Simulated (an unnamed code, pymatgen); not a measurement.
## What does CuSnI₆ look like in a diffractometer?

Space group R-3 (no. 148), a = 7.3774 Å, c = 19.2341 Å.

```
site  atom       x       y       z
 18f     I  0.3194  0.3445  0.0865
  3a    Sn       0       0       0
  3b    Cu     1/3     2/3     1/6
```

A made-up structure: cell and coordinates come from a PBE relaxation of a made-up starting structure.

Give the powder pattern for Cu Kα (mean) X-rays, λ = 1.54184 Å, 2θ from 1° to 35° (lines of intensity 1 or more; no thermal factor).

```csv
2θ (°),d (Å),I,hkl
16.659,5.3217,24.4,012
23.151,3.8420,3.8,104
24.127,3.6887,5.8,110
27.830,3.2057,12.7,006
27.905,3.1973,100.0,113
28.320,3.1513,1.1,021
33.683,2.6608,6.4,024
```

The strongest lines are 113 at 27.91°, 012 at 16.66° and 006 at 27.83°. These are simulated lines (pymatgen; kinematic powder X-ray diffraction, neutral independent atoms without anomalous dispersion, Lorentz-polarisation factor of an unpolarised beam without monochromator). The library's third form-factor coefficient of Sn was corrected from 2.118 to 2.78. In this Laue class inequivalent planes fall at the same angle; a line is named by one strong member, which may differ between radiations.

What the underlying runs cost (CuSnI6), all on 4 threads of Arm Neoverse N1, shared host:

| program | run | level | atoms | k-mesh | cutoff | wall time |
| --- | --- | --- | --- | --- | --- | --- |
| pymatgen | X-ray powder pattern | – | – | – | – | 2 s |
| unnamed code | cell relaxation | PBE, spin-polarised | 8 | 5×5×5 | 420 eV | 8.3 min |

[Logs are printed without paths, hosts, clocks, repeated set-up lines and the standing remarks that a program may print on its own settings, such as how far it seeks lower states.]

[A formula made up here can match a known compound.]
